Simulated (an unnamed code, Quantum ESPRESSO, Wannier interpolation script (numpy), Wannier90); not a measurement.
# 2H MnSeTe monolayer in the unnamed code and in Quantum ESPRESSO with Wannier90, part 3 of 3

The same cell of 2H MnSeTe monolayer goes through two programs. Which numbers are robust?

unnamed code, and Quantum ESPRESSO with Wannier90; PBE, plane waves, spinors with spin–orbit coupling; Wannier interpolation.

So far. Step 7 (Berry-phase sums): On the meshes from coarse to fine the spin Hall component z:xy at 300 K reads -0.012, 0.012 and 0.020 (hbar/e) e²/h. The value is small, and the last step changes it by about 0.008. Step 8 (SCF on spinors, Quantum ESPRESSO): The run ends ferromagnetic, in the typed pattern.

**12. Berry-phase sums**

Level of this step: Wannier interpolation of PBE plane-wave DFT on spinors with spin-orbit coupling, PseudoDojo norm-conserving fully relativistic potentials; rigid bands, intrinsic parts; majority spin along the axis (Wannier interpolation script (numpy)).

The same sums are made on Wannier90's model.

A script takes Wannier90's subspace and gauge as they are, with no iterations of its own, and reads the exact spin matrices. Pairs of states closer than 0.02 eV are damped in the spin and orbital sums (the key broadening serves the optics alone). Meshes are rounded to multiples of the Wannier mesh, and the results are averaged over the point group, which imposes its zeros and equalities. The cell holds 16.5 Å along the normal, vacuum included. Logs give S/cm of that cell; tables and results give the sheet's conductance, and components with a current or field along the normal have no meaning. The axis is that of the majority spin, which the programs print as a positive magnetization.

Contents of berry.in:

```
seed = w
model = wannier90
reduce_mesh = true
fermi_energy = 1.56506
temperature = 300
threads = 4
electrons = 19
moments = -0.000 -0.000 2.881  0.000 -0.000 -0.103  -0.000 0.000 -0.128
meshes = 55 55 1  115 115 1  175 175 1
outer_window = -12.91 20.93
frozen_window = -12.91 4.57
broadening = 0.1
plane = -0.5 -0.5 -0.0  1 0 0  0 1 0
plane_points = 61
node_window = 0.2
node_mesh = 14
```

Command:

```
> python berry.py berry.in
```

The program printed:

```text
Wannier interpolation of Berry-phase quantities

 bands 94, functions 28, k-points 25 (5 5 1), neighbours 8
 states in the outer window: 86 to 93; frozen: 26 to 26
 subspace: Omega_I = 30.0914 A^2 [...]; least singular value of the projections 2.44e-01; [...]; share on the trial orbitals 0.9186
 total spread 44.1969 A^2
   n      centre (A)                     spread (A^2)
   1    0.0000    0.0000    7.4353     2.1028
   2    0.0000    0.0000    7.3786     2.2998
   3    0.0000    0.0000    8.3411     0.6886
   4    0.0000    0.0000    8.3412     1.0552
   5    0.0000   -0.0041    8.3392     0.6641
   6    0.0000   -0.0082    8.3241     0.8726
[...]
sums are averaged over 6 operations of the point group (3 with time reversal)
 Fermi level of the model for 19 electrons at 300 K: 1.6111 eV (+46 meV from the typed one)
 model ready after 1 s

 anomalous Hall conductivity at the Fermi level (S/cm)
   mesh            T = 0: yz          zx          xy    |  T: yz          zx          xy       seconds   points summed
   55   55    1          0.0         0.0        94.1  |         0.0         0.0        25.9       1.2      3025
  115  115    1          0.0         0.0        90.2  |         0.0         0.0        41.8       0.7      2500
  175  175    1          0.0         0.0        84.3  |         0.0         0.0        37.8       1.5      5550
 mesh 55 55 1: spin Hall z:xy x:yz y:zx     -21.4      -0.1       9.1; orbital     396.4    -127.0     -51.1; Nernst   0.000   0.000   1.436
 mesh 115 115 1: spin Hall z:xy x:yz y:zx     -25.0       0.0       8.7; orbital     394.6    -127.2     -48.6; Nernst   0.000   0.000   1.197
 mesh 175 175 1: spin Hall z:xy x:yz y:zx     -23.7       0.0       9.3; orbital     395.2    -127.2     -46.8; Nernst   0.000   0.000   1.248
 largest part removed by the averaging on the shifted mesh 55 55 1 (noise of model and mesh): ahc 1, shc 3, ohc 88

 at the Fermi level, T = 300 K: states below 19.000, density of states 2.766 /eV a cell
 anomalous Nernst conductivity yz zx xy (A/(m K)):     0.000     0.000     1.248
 plasma energies xx yy zz (eV):    2.284    2.284    0.000
 spin moment of the model (muB):    0.000    0.000    2.687
 orbital moment about the atoms (muB):   0.0000   0.0000   0.0492
 spin Hall conductivity ((hbar/e) S/cm); rows current, columns field
   x       -11.3        0.0        0.0
             0.0       11.3        0.0
             0.0       -9.3        0.0
   y         0.0       11.3        0.0
            11.3        0.0        0.0
             9.3        0.0        0.0
   z         0.0      -23.7        0.0
            23.7        0.0        0.0
             0.0        0.0        0.0
 orbital (atom-centred) Hall conductivity ((hbar/e) S/cm); rows current, columns field
   x        86.7        0.0        0.0
             0.0      -86.7     -127.2
             0.0       46.8        0.0
   y         0.0      -86.7      127.2
           -86.7        0.0        0.0
           -46.8        0.0        0.0
   z         0.0      395.2        0.0
          -395.2        0.0        0.0
             0.0        0.0        0.0
 Berry curvature dipole D_ab:   0.0000  -0.0130   0.0000   0.0130   0.0000   0.0000   0.0000   0.0000   0.0000

[...]
curvature map on 61 x 61 points: largest |Omega| x y z (A^2)       18.0       11.8      182.2

 touching points of neighbouring bands within 0.2 eV: 0 found (0 s; the search isn't exhaustive)
    k (fractional)              lower band  E-EF (eV)  Chern number

 done after 6 s
```

The job ended after 6 s (4 threads of Intel Xeon 6975P-C (Granite Rapids), shared host; peak memory 0.19 GiB; 16 s of CPU time).

Counting electrons on the dense mesh moves the Fermi energy by +46 meV from the typed one; the mesh and smearing of the self-consistent run and the miss of the model all enter. All sums of the script use the moved value.

The model follows the run's bands within 1.5 eV of the Fermi energy to 15 meV r.m.s. and 68 meV at worst, inside the 50 and 400 meV that were set as limits.

On the meshes from coarse to fine the Hall conductance at 300 K reads 0.110, 0.178 and 0.161 e²/h. The last step changes it by about 11 %, so the sum is not converged.

On the meshes from coarse to fine the spin Hall component z:xy at 300 K reads -0.091, -0.106 and -0.101 (hbar/e) e²/h. The value is small, and the last step changes it by about 0.006.

**13. The two chains compared**

Potentials: norm-conserving in the unnamed code, norm-conserving in Quantum ESPRESSO (PseudoDojo in both, but not the same files for Te). Cutoffs 1040 and 1115.7 eV, self-consistent meshes 7×7×1 and 7×7×1, smearing 0.05 and 0.05 eV.

```csv
quantity,unnamed code,Quantum ESPRESSO
"Hall conductivity, xy (e²/h)",-0.184,0.161
"Nernst conductivity, xy (nA/K)",2.726,2.055
spin Hall conductivity ((hbar/e) e²/h),0.02,-0.101
"miss along the path near the Fermi energy, r.m.s. (eV)",0.01722,0.0149
```

The runs together. Anomalous Hall conductivity against shift of the Fermi energy, zero at the neutral filling:

```csv
shift of the Fermi energy (eV),unnamed code (e²/h),Quantum ESPRESSO (e²/h)
-1.50,0.236,-0.032
-1.40,0.365,0.451
-1.30,0.133,0.067
-1.20,0.027,0.057
-1.10,0.295,0.373
-1.00,0.559,0.611
-0.90,0.493,0.51
-0.80,0.239,0.216
-0.65,-0.017,-0.028
-0.55,-0.03,-0.037
-0.45,-0.026,-0.035
-0.35,-0.023,-0.028
-0.25,0.004,-0.003
-0.15,0.136,0.133
-0.05,0.234,0.383
0.00,-0.184,0.161
0.05,-0.671,-0.332
0.15,0.21,0.214
0.25,-0.594,-0.619
0.35,-0.589,-0.622
0.45,-0.621,-0.698
0.55,-0.102,-0.236
0.65,-0.679,-0.715
0.80,-0.65,-0.594
0.90,-0.752,-0.657
1.00,-0.5,-0.262
1.10,0.027,0.515
1.20,-0.159,-0.219
1.30,0.343,0.048
1.40,-0.315,-0.36
1.50,-0.267,-0.264
```

**14. Results**

| Property | Result |
| --- | --- |
| Hall conductivity, xy, the unnamed code | -0.184 e²/h |
| Hall conductivity, xy, Quantum ESPRESSO | 0.161 e²/h |
| spin Hall conductivity, the unnamed code | 0.02 (hbar/e) e²/h |
| spin Hall conductivity, Quantum ESPRESSO | -0.101 (hbar/e) e²/h |

In words: The Hall conductivities, -0.184 and 0.161, differ by 187 % of the larger, more than the last mesh step of either sum. The cause can lie in the models or in the self-consistent states themselves; these runs don't tell which. The spin Hall conductivities, 0.02 and -0.101, differ by 120 % of the larger, more than the last mesh step of either sum. The cause can lie in the models or in the self-consistent states themselves; these runs don't tell which. In doubt for the unnamed code: the Hall value (not converged in the mesh) and the spin Hall value (its sign changes between the meshes; on a common mesh the model from a second program gives -0.101 against 0.0196 for one component). A shift of the Fermi energy by ±0.1 eV moves the largest component of the unnamed-code model between -0.671 and 0.247 e²/h, so doping, disorder or another functional can change it much. The curve is so steep there that the model's miss of 17 meV alone stands for about 0.16 e²/h. In doubt for Quantum ESPRESSO: the Hall value (not converged in the mesh) and the spin Hall value (on a common mesh the model from a second program gives 0.0196 against -0.101 for one component). Over the scan the two curves (xy) lie furthest apart at a shift of 1.10 eV (0.027 against 0.515), which is 65 % of the larger curve's peak. Both models are summed by one script on like meshes, so this tests the states and the Wannier functions, not the sum. The spin operators differ too: projected for the unnamed code, exact for Quantum ESPRESSO. The self-consistent runs give net moments of 2.75 and 2.76 μB a cell. In the results only the spin Hall component with the spin along the moments is given; where spin–orbit splittings are small, it also hangs on the damping of close pairs (0.02 eV here). Only the intrinsic part is computed; wherever there are carriers, scattering adds side-jump and skew parts of either sign. The typed magnetic state was kept; it was not shown to be the lowest, and a real sample may order otherwise.

[Logs and program files are shortened in this print: banners, set-up blocks, solver, clock and traceback lines can be left out without a mark of their own.]

[Logs are printed without paths, hosts, clocks, repeated set-up lines and the standing remarks that a program may print on its own settings, such as how far it seeks lower states.]

[Hosts, paths, dates, database ids (printed as entryN), source tags and the programs' standing remarks are cut or masked in the printed files.]

[Where a cell is said to come from a database of computed structures, the database is the Materials Project.]

[Lattice constants of own cells that a recipe calls measured were typed without a cited source.]

[This study's Quantum ESPRESSO runs used version 7.5.]
